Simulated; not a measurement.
# Au(100) / 4 layers LiH / Cr(100): current against voltage, part 2 of 2

How much leaks through the barrier in Au(100) / 4 layers LiH / Cr(100)?

unnamed code; plane-wave DFT, PBE+D3(BJ), PAW files; relaxation of a short slab with its lowest layers held; PAW set soft_1 (the session's first sound run).

So far. Step 2 (Relaxing the junction's middle): One spacing between layers goes from 2.90 Å at the start to 1.78 Å. The largest force component on a free atom ends at 0.028 eV/Å, under the tolerance of 0.03, after 14 steps.

### Step 3. Under bias

Bulk layers are now laid under and over the relaxed middle, so that the leads repeat exactly. The density is solved on a 7×7 mesh with one point along the slab's normal, since vacuum closes the cell; the transmission takes a finer 20×20 mesh, because tunnelling weighs small parts of the zone. The current is taken at 300 K, and the energy step of 0.036 eV resolves that Fermi function; the density is filled with the wider smearing of 0.1 eV, which the coarser mesh needs. The outer part of each lead acts as a reservoir. Both signs of the bias are run because the two electrodes differ.

This step: plane-wave DFT, PBE, PAW files; density and current solved under bias between two reservoirs (Landauer), middle relaxed in a short slab, bulk layers laid on; PAW set soft_1.

System of this step: Au(100) / 4 layers LiH / Cr(100). The cell holds 36 atoms: 13 Au, 4 H, 4 Li and 15 Cr. Its edges and angles: a = 2.884 Å, b = 2.884 Å, c = 67.745 Å, α = 90.0°, β = 90.0°, γ = 90.0°. It derives from LiH and Au and Cr. Regions: left lead, 13 atoms (13 Au); barrier, 8 atoms (4 H and 4 Li); right lead, 15 atoms (15 Cr). Vacuum lies along c.

input.yaml reads:

```yaml
crystal:
  lattice:
    - [2.8837582304, 0.0, 0.0]
    - [0.0, 2.8837582304, 0.0]
    - [0.0, 0.0, 67.7447491303]
  atoms:
    - { symbol: Au, position: [0.0, 0.0, 0.1033290416] }
    - { symbol: Au, position: [0.5, 0.5, 0.1334291604] }
    - { symbol: Au, position: [0.0, 0.0, 0.1635292793] }
    - { symbol: Au, position: [0.5, 0.5, 0.1936293981] }
    - { symbol: Au, position: [0.0, 0.0, 0.223729517] }
    - { symbol: Au, position: [0.5, 0.5, 0.2538296358] }
    - { symbol: Au, position: [0.0, 0.0, 0.2839297547] }
    - { symbol: Au, position: [0.5, 0.5, 0.3140298735] }
    - { symbol: Au, position: [0.0, 0.0, 0.3441299924] }
    - { symbol: Au, position: [0.5, 0.5, 0.3742301112] }
    - { symbol: Au, position: [0.0, 0.0, 0.40433023] }
    - { symbol: Au, position: [0.5, 0.5, 0.4350587] }
    - { symbol: Au, position: [0.0, 0.0, 0.4657632189] }
    - { symbol: H, position: [0.0, 0.0, 0.4930125067] }
    - { symbol: Li, position: [0.5, 0.5, 0.4920583138] }
    - { symbol: H, position: [0.5, 0.5, 0.5206770643] }
    - { symbol: Li, position: [0.0, 0.0, 0.5214922539] }
    - { symbol: H, position: [0.0, 0.0, 0.5493334927] }
    - { symbol: Li, position: [0.5, 0.5, 0.5492137547] }
    - { symbol: H, position: [0.5, 0.5, 0.5771394521] }
    - { symbol: Li, position: [0.0, 0.0, 0.577258765] }
    - { symbol: Cr, position: [0.5, 0.5, 0.6033772898] }
    - { symbol: Cr, position: [0.0, 0.0, 0.6199381727] }
    - { symbol: Cr, position: [0.5, 0.5, 0.6412253101] }
    - { symbol: Cr, position: [0.0, 0.0, 0.6625124475] }
    - { symbol: Cr, position: [0.5, 0.5, 0.6837995848] }
    - { symbol: Cr, position: [0.0, 0.0, 0.7050867222] }
    - { symbol: Cr, position: [0.5, 0.5, 0.7263738595] }
    - { symbol: Cr, position: [0.0, 0.0, 0.7476609969] }
    - { symbol: Cr, position: [0.5, 0.5, 0.7689481343] }
    - { symbol: Cr, position: [0.0, 0.0, 0.7902352716] }
    - { symbol: Cr, position: [0.5, 0.5, 0.811522409] }
    - { symbol: Cr, position: [0.0, 0.0, 0.8328095463] }
    - { symbol: Cr, position: [0.5, 0.5, 0.8540966837] }
    - { symbol: Cr, position: [0.0, 0.0, 0.8753838211] }
    - { symbol: Cr, position: [0.5, 0.5, 0.8966709584] }
kpoints:
  mp_grid: { grid: [7, 7, 1] }
hamiltonian:
  xc: pbe
  pseudopotentials: { kind: paw, paw: { folder: soft_1 } }
scf:
  occupations: { method: fermi_dirac, width: 0.1 }
  max_iter: 80
output:
  current_voltage:
    leads: [[4, 6], [29, 31]]
    bias: [0.5, -0.5, 1.0, -1.0]
    kmesh: [20, 20]
    de: 0.036
    electrode_ends: [12, 21]
  write_potential: true
  write_density: true
  volumetric_format: npy
  elf: true
```

On the command line:

```bash
> dft run input.yaml --threads 4 --pin off --max-ram 15360MiB --backend cpu --events-out ev --progress --plain --runs-dir out
```

Numbers of over 12 decimals in the logs are rounded to 6 here.

What it wrote:

```text
[...]
Crystal: 36 atoms, lattice volume = 563.370 Å³
Basis set: ecut = 420 eV, 10975 PW (Γ)
Bands: 284, of which v1, the nominal top of the filled ones, is band 237 counted from 1 (236 counted from 0)
Symmetry: 8 space group operations
[...]
k-points: 10 of 49
[...]
SCF iter   1: F=—  HF=-222560.293048 eV  |F-HF|=—  |Δ(HF+E_count)|=         —  Δρ=1.54e-1  dr2=1.68e4  ethr=3.10e-3  ⟨swp⟩=7.0  Hψ=10549  notcnv=0  defer=4
[...]
SCF iter  19: F=-222513.672910 eV  HF=-222513.672910 eV  |F-HF|=1.92e-8  |Δ(HF+E_count)|=   8.04e-8  Δρ=2.81e-6  dr2=7.56e-8  ethr=2.11e-11  ⟨swp⟩=9.0  Hψ=8109  notcnv=0
SCF 1 converged in 19 iterations: F = -222513.672910 eV  dr2 = 7.56e-8
[...]
bias +0 V, iteration  1: dr2 3.63e-1 eV, mean Fermi level 13.5589 eV
bias +0 V, iteration  2: dr2 1.86e-2 eV, mean Fermi level 13.5642 eV
bias +0 V, iteration  3: dr2 1.21e-3 eV, mean Fermi level 13.5634 eV
bias +0 V, iteration  4: dr2 1.38e-4 eV, mean Fermi level 13.5646 eV
bias +0 V, iteration  5: dr2 2.36e-5 eV, mean Fermi level 13.5648 eV
bias +0 V, iteration  6: dr2 2.13e-6 eV, mean Fermi level 13.5649 eV
bias +0 V, iteration  7: dr2 2.91e-7 eV, mean Fermi level 13.5651 eV
bias +0 V, iteration  8: dr2 7.25e-8 eV, mean Fermi level 13.5651 eV
bias +0.5 V, iteration  1: dr2 1.42e2 eV, mean Fermi level 13.7335 eV
bias +0.5 V, iteration  2: dr2 2.02e1 eV, mean Fermi level 13.6195 eV
bias +0.5 V, iteration  3: dr2 1.73e0 eV, mean Fermi level 13.5711 eV
bias +0.5 V, iteration  4: dr2 4.51e-2 eV, mean Fermi level 13.5528 eV
bias +0.5 V, iteration  5: dr2 1.88e-3 eV, mean Fermi level 13.5497 eV
bias +0.5 V, iteration  6: dr2 6.43e-5 eV, mean Fermi level 13.5489 eV
bias +0.5 V, iteration  7: dr2 1.80e-5 eV, mean Fermi level 13.5488 eV
bias +0.5 V, iteration  8: dr2 2.44e-6 eV, mean Fermi level 13.5488 eV
bias +0.5 V, iteration  9: dr2 2.96e-7 eV, mean Fermi level 13.5488 eV
bias +0.5 V, iteration 10: dr2 3.08e-8 eV, mean Fermi level 13.5488 eV
bias -0.5 V, iteration  1: dr2 4.46e-3 eV, mean Fermi level 13.5807 eV
bias -0.5 V, iteration  2: dr2 9.28e-4 eV, mean Fermi level 13.5806 eV
bias -0.5 V, iteration  3: dr2 1.22e-4 eV, mean Fermi level 13.5807 eV
bias -0.5 V, iteration  4: dr2 2.19e-5 eV, mean Fermi level 13.5807 eV
bias -0.5 V, iteration  5: dr2 3.39e-6 eV, mean Fermi level 13.5807 eV
bias -0.5 V, iteration  6: dr2 1.34e-6 eV, mean Fermi level 13.5807 eV
bias -0.5 V, iteration  7: dr2 4.59e-7 eV, mean Fermi level 13.5807 eV
bias -0.5 V, iteration  8: dr2 7.83e-8 eV, mean Fermi level 13.5807 eV
bias +1 V, iteration  1: dr2 6.33e-2 eV, mean Fermi level 13.5310 eV
bias +1 V, iteration  2: dr2 1.88e-2 eV, mean Fermi level 13.5304 eV
bias +1 V, iteration  3: dr2 2.57e-3 eV, mean Fermi level 13.5316 eV
bias +1 V, iteration  4: dr2 4.27e-4 eV, mean Fermi level 13.5318 eV
bias +1 V, iteration  5: dr2 2.03e-4 eV, mean Fermi level 13.5315 eV
bias +1 V, iteration  6: dr2 3.11e-5 eV, mean Fermi level 13.5318 eV
bias +1 V, iteration  7: dr2 4.01e-6 eV, mean Fermi level 13.5319 eV
bias +1 V, iteration  8: dr2 1.07e-6 eV, mean Fermi level 13.5319 eV
bias +1 V, iteration  9: dr2 1.24e-7 eV, mean Fermi level 13.5319 eV
bias +1 V, iteration 10: dr2 4.09e-8 eV, mean Fermi level 13.5319 eV
bias -1 V, iteration  1: dr2 6.93e-2 eV, mean Fermi level 13.5951 eV
bias -1 V, iteration  2: dr2 3.75e-3 eV, mean Fermi level 13.5929 eV
bias -1 V, iteration  3: dr2 4.86e-4 eV, mean Fermi level 13.5931 eV
bias -1 V, iteration  4: dr2 4.22e-4 eV, mean Fermi level 13.5929 eV
bias -1 V, iteration  5: dr2 8.80e-5 eV, mean Fermi level 13.5930 eV
bias -1 V, iteration  6: dr2 2.34e-5 eV, mean Fermi level 13.5932 eV
bias -1 V, iteration  7: dr2 4.70e-6 eV, mean Fermi level 13.5932 eV
bias -1 V, iteration  8: dr2 9.22e-7 eV, mean Fermi level 13.5932 eV
bias -1 V, iteration  9: dr2 1.43e-7 eV, mean Fermi level 13.5932 eV
bias -1 V, iteration 10: dr2 6.97e-8 eV, mean Fermi level 13.5932 eV
transmission: 278 of 2772 steps passed
transmission: 556 of 2772 steps passed
[...]
transmission: 2772 of 2772 steps passed
[...]
SCF converged after 19 iterations
Free energy (F): -222513.672910 eV
[...]
Internal energy: -222513.043492 eV  (E = F + TS)
E sigma→0 (E₀):  -222513.358201 eV
Entropy (-TS):   -0.629418 eV (-17.484 meV/atom)
Fermi energy:    13.557485 eV
[...]
--- Band table (eV; the first three rows and the last of 10) ---
  k-point 0: bands = [... 233 lower, 12.9891, 12.9891, 13.0734, 13.0924, 13.1815, 13.1815, 13.3485, 13.3749, ... 43 higher]
  k-point 1: bands = [... 233 lower, 13.0386, 13.0995, 13.1658, 13.2717, 13.4701, 13.5387, 13.5702, 13.5721, ... 43 higher]
  k-point 2: bands = [... 233 lower, 12.9626, 13.1060, 13.2674, 13.4163, 13.4735, 13.5102, 13.7279, 13.8141, ... 43 higher]
  k-point 9: bands = [... 233 lower, 14.4697, 14.5256, 14.5599, 14.6234, 14.6646, 14.7073, 14.7210, 14.7334, ... 43 higher]
--- Current–voltage curve ---
  leads      : [4, 6] from 7.00 to 27.39 and [29, 31] from 42.00 to 60.74 Å, reservoirs outside 19.98 and 48.81
  electrodes : end at 31.55 and 40.88 Å
  density    : 321 bands, filled at a thermal energy of 1.000e-1 eV; current at 300 K
  bias (V)   current (A)   every other point   every other energy   edges, levels   drop (V)   electrons moved   misfit (meV)   iterations
        +0      0.0000e0            0.0000e0             0.0000e0        0.0000e0     +0.000            0.00e0           73.3   8
      +0.5     3.3106e-7           3.4882e-7            3.3121e-7       1.3273e-9     +0.494           5.25e-3           74.2   10
      -0.5    -1.9504e-7          -1.9324e-7           -1.9571e-7      3.7034e-10     -0.496          -5.04e-3           71.9   8
        +1     1.1808e-6           1.2018e-6            1.1832e-6       3.0062e-8     +0.984           1.06e-2           74.4   10
        -1    -3.8973e-7          -3.7179e-7           -3.9073e-7       1.1317e-9     -0.992          -9.39e-3           71.2   10
  At 0 V the conductance is 7.1436e-7 S, 8.5901e12 S/m².
```

Wall time 55 min (4 threads of Arm Neoverse N1, shared host); peak memory 4.7 GiB; 3.4 h of CPU time.

The column dr2 measures how far the density is from self-consistency, as an energy; F and HF (Harris–Foulkes) agree once it is small.

Numbers from this step:

* free energy: -222513.6729 eV
* energy at zero smearing: -222513.3582 eV
* Fermi energy: 13.56 eV
* conductance at 0 V: 8.59e12 S/m²
* conductance at 0 V per cell: 0.009220 G₀
* current at 0.5 V: 3.31e-7 A
* voltage drop at 0.5 V: 0.4941 V
* current at -0.5 V: -1.95e-7 A
* voltage drop at -0.5 V: -0.4960 V
* current at 1 V: 1.18e-6 A
* voltage drop at 1 V: 0.9837 V
* current at -1 V: -3.90e-7 A
* voltage drop at -1 V: -0.9921 V
* cell area: 8.316 Å²
* I/V at the lowest positive bias, per cell: 0.008546 G₀

Cell area 8.316 Å². Current through one cell, I against bias:

```csv
bias (V),"current through one cell, I (μA)"
-1.000,-0.390
-0.500,-0.195
0.000,0
0.500,0.331
1.000,1.18
```

Curves for up to five of the biases; the window between the two Fermi levels is ±V/2. The transmission per spin, zone mean by energy, zero at the mean Fermi level; read off at these points:

```csv
energy (eV),0 V,0.5 V,-0.5 V,1 V,-1 V
-0.792,-,-,-,6.7e-4,0.00566
-0.720,-,-,-,0.00130,0.00640
-0.648,-,-,-,0.00466,0.0123
-0.612,-,-,-,0.00363,0.00769
-0.540,-,7.8e-4,6.5e-4,0.00732,0.0143
-0.468,-,0.00153,5.9e-4,0.00518,0.0187
-0.396,-,0.00329,5.1e-4,0.00508,0.0110
-0.360,-,0.00764,4.6e-4,0.00558,0.00192
-0.288,8.4e-4,0.0108,4.2e-4,0.00584,8.3e-4
-0.216,0.00212,0.00578,3.4e-4,0.00667,6.4e-4
-0.180,0.00770,0.00570,3.8e-4,0.00726,5.9e-4
-0.144,0.00309,0.00584,3.9e-4,0.00803,5.6e-4
-0.108,0.0156,0.00656,4.4e-4,0.00925,5.1e-4
-0.036,0.0235,0.00680,8.8e-4,0.0109,4.6e-4
0.000,0.00711,0.00711,0.00119,0.0112,4.4e-4
0.036,0.00647,0.00784,0.00349,0.0126,4.1e-4
0.108,0.00670,0.00954,0.00328,0.0158,4.6e-4
0.144,0.00944,0.0111,0.0192,0.0215,5.0e-4
0.216,0.00795,0.0128,0.0207,0.0213,0.00100
0.288,0.00913,0.0152,0.00731,0.0264,0.00573
0.360,-,0.0191,0.00794,0.0348,0.00379
0.396,-,0.0267,0.00918,0.0267,0.0272
0.468,-,0.0257,0.00928,0.0292,0.0173
0.540,-,0.0314,0.0107,0.0317,0.0121
0.612,-,-,-,0.0350,0.0145
0.648,-,-,-,0.0425,0.0157
0.720,-,-,-,0.0495,0.0172
0.792,-,-,-,0.0501,0.0209
```

Table of open channels of the leads at 0 V, zone mean by energy, zero at the Fermi level:

```csv
energy (eV),channels left,channels right
-0.288,0.902,1.23
-0.252,0.902,1.22
-0.216,0.912,1.25
-0.180,0.922,1.20
-0.144,0.922,1.25
-0.108,0.932,1.30
-0.072,0.932,1.28
-0.036,0.943,1.28
0.000,0.953,1.32
0.036,0.953,1.34
0.072,0.922,1.34
0.108,0.943,1.31
0.144,0.953,1.45
0.180,0.963,1.47
0.216,0.963,1.58
0.252,0.963,1.56
0.288,0.973,1.57
```

Hartree potential energy less that at 0 V, planar mean against z:

```csv
z (Å),0.5 V (eV),-0.5 V (eV),1 V (eV),-1 V (eV)
0.0,-0.0322,0.0261,-0.0642,0.0530
2.5,0.0870,-0.0940,0.175,-0.187
5.0,0.203,-0.205,0.405,-0.413
7.5,0.232,-0.232,0.462,-0.465
10.0,0.232,-0.234,0.464,-0.470
12.5,0.232,-0.234,0.462,-0.472
15.0,0.232,-0.233,0.461,-0.468
17.5,0.230,-0.230,0.458,-0.464
20.0,0.231,-0.230,0.458,-0.464
22.5,0.232,-0.233,0.460,-0.469
25.0,0.232,-0.233,0.460,-0.469
27.5,0.232,-0.234,0.460,-0.470
30.0,0.227,-0.229,0.451,-0.459
32.5,0.217,-0.215,0.433,-0.425
35.0,0.0994,-0.0897,0.206,-0.151
37.5,-0.0791,0.0919,-0.147,0.211
40.0,-0.255,0.257,-0.509,0.514
42.5,-0.264,0.265,-0.526,0.526
45.0,-0.264,0.265,-0.527,0.526
47.5,-0.264,0.265,-0.526,0.527
50.0,-0.263,0.265,-0.524,0.526
52.5,-0.264,0.265,-0.528,0.527
55.0,-0.266,0.266,-0.532,0.528
57.5,-0.266,0.266,-0.534,0.528
60.0,-0.266,0.265,-0.533,0.528
62.5,-0.263,0.262,-0.527,0.521
65.0,-0.162,0.158,-0.325,0.316
67.5,-0.0438,0.0379,-0.0875,0.0766
```

Electrostatic potential energy in the ca plane at fractional y = 0.000, with atoms of Au and H and Li and Cr within 0.2 Å of it. With pseudopotentials it is smooth inside the atoms' cores, unlike the true potential.

Ten even steps from '0' (-35 eV) to '9' (16 eV), each cell a mean:
```
99972000489999840003775798633799569973369997
99985213799999963126899999877899999987789998
99998768999999997678999999999999999999999999
99999999999999999999999999999999999999999999
99999889999999998889999999999999999999999999
99997445899999985347999999888999999998899999
99983001599999851004887899745799889985579998
99972000489999830002762598512698338962159996
```
Columns run along c (16.0 Å, from fractional 0.37 to 0.61 of the cell; values clipped at the 3rd and 97th percentile), rows up along a (2.9 Å). Atoms in or near the plane, at fractional coordinates: Au at (0.40, 0.00), Au at (0.47, 0.00), H at (0.49, 0.00), Li at (0.52, 0.00), H at (0.55, 0.00), Li at (0.58, 0.00).

Valence density in the ca plane at fractional y = 0.000, with atoms of Au and H and Li and Cr within 0.2 Å of it. It is the smooth field of the valence electrons, not physical close to the nuclei.

Values in units of 1e0 e/Å³, 5 rows by 16 columns, each cell a mean:
```
0.2 0.2 4.0 6.1 0.3 0.1 2.6 7.3 0.7 0.5 0.9 1.3 0.4 0.4 1.6 0.6
0.2 0.2 0.6 0.9 0.2 0.2 0.5 1.0 0.2 0.1 0.1 0.1 0.1 0.1 0.1 0.1
0.2 0.2 0.3 0.3 0.2 0.2 0.2 0.3 0.1 0.1 0.1 0.1 0.1 0.1 0.1 0.1
0.2 0.2 1.3 2.0 0.2 0.2 0.9 2.4 0.3 0.2 0.1 0.1 0.2 0.1 0.1 0.1
0.2 0.2 5.3 8.1 0.3 0.1 3.4 9.7 0.9 0.7 1.6 2.4 0.6 0.5 3.0 1.0
```
Columns run along c (16.0 Å, from fractional 0.36 to 0.60 of the cell), rows up along a (2.9 Å). Atoms in or near the plane, at fractional coordinates: Au at (0.40, 0.00), Au at (0.47, 0.00), H at (0.49, 0.00), Li at (0.52, 0.00), H at (0.55, 0.00), Li at (0.58, 0.00).

ELF in the ca plane at fractional y = 0.000, with atoms of Au and H and Li and Cr within 0.2 Å of it. It is the smooth field of the valence electrons, not physical close to the nuclei.

Ten even steps from '0' (0.32 × 1e-1) to '9' (10.00 × 1e-1), each cell a mean:
```
01124565421001245654279981176049999406711431
11123444211111234443258861000038998300002442
11112232211111112332224420000014653100013444
11111111111111111222111000000000111000123444
11111222111111112222212210000002332000123444
11112343211111123433247740000026886200003443
11124554321111234553269981043049999403301431
00134675421001245764279991398149999418921420
```
Columns run along c (16.0 Å, from fractional 0.37 to 0.61 of the cell), rows up along a (2.9 Å). Atoms in or near the plane, at fractional coordinates: Au at (0.40, 0.00), Au at (0.47, 0.00), H at (0.49, 0.00), Li at (0.52, 0.00), H at (0.55, 0.00), Li at (0.58, 0.00).

The biased cycles converged, and the potential of a lead differs from one period to the next by at most 74 meV, more than the few hundredths of an eV wanted.

By hand: at 1 V the transmission averages 0.0152 per spin between −V/2 and V/2, so I ≈ G0 T V = 7.748×10⁻⁵ S × 0.0152 × 1 V = 1.2e-6 A, against 1.2e-6 A from the program's sum.

### Step 4. Differences of the sweep

This step: plane-wave DFT, PBE, PAW files; density and current solved under bias between two reservoirs (Landauer), differences of the sweep; PAW set soft_1.

dI/dV by differences against bias:

```csv
bias (V),dI/dV by differences (G0 a cell)
-0.750,0.00503
-0.250,0.00503
0.250,0.00855
0.750,0.0219
```

Rectification, by row:

```csv
|V| (V),I(+V) / |I(-V)|
0.5,1.697
1,3.03
```

### Step 5. Results

```json
{
  "conductance at 0 V": "8.6e12 S/m²",
  "current density at -1 V": "-4.69e12 A/m²",
  "current density at -0.5 V": "-2.35e12 A/m²",
  "current density at 0.5 V": "3.98e12 A/m²",
  "current density at 1 V": "1.42e13 A/m²",
  "voltage drop at 1 V": "0.984 V"
}
```

In words: The junction passes 1.4e13 A/m² at 1 V and has a conductance of 8.6e12 S/m² at 0 V. With 0.0092 G0 per surface cell the junction is in the tunnelling regime. 98.4 % of the bias falls between the cuts in the two leads at 1 V, the rest at the reservoirs. From 0.5 to 1 V in size, I/V changes by a factor of 1.8 on the positive branch (superlinear) and 1.00 on the negative one (near linear). Inside the window of the last bias the transmission varies by a factor of 67, so the current hangs on where the levels lie against the Fermi energies. At ±1 V the current is 3.0 times larger when the lower lead has the higher Fermi level, and the half mesh gives the same sense (3.2). The leads' potential fails to repeat by up to 74 meV, more than the few hundredths of an eV wanted. On every other k-point the current differs by up to 5.4 % (at 0.5 V), a sign, though no proof, that the mesh serves. A semilocal functional makes the barrier's gap too small, which is expected to leave the current too high. Spin-orbit coupling is left out, which matters for Au. The runs have no spin polarisation, although Cr can order magnetically, which would change the channels. The LiH is strained by -0.12 % in plane.

[Logs are printed without paths, hosts, clocks, repeated set-up lines and the standing remarks that a program may print on its own settings, such as how far it seeks lower states.]

[Hosts, paths, dates, database ids (printed as entryN), source tags and the programs' standing remarks are cut or masked in the printed files.]
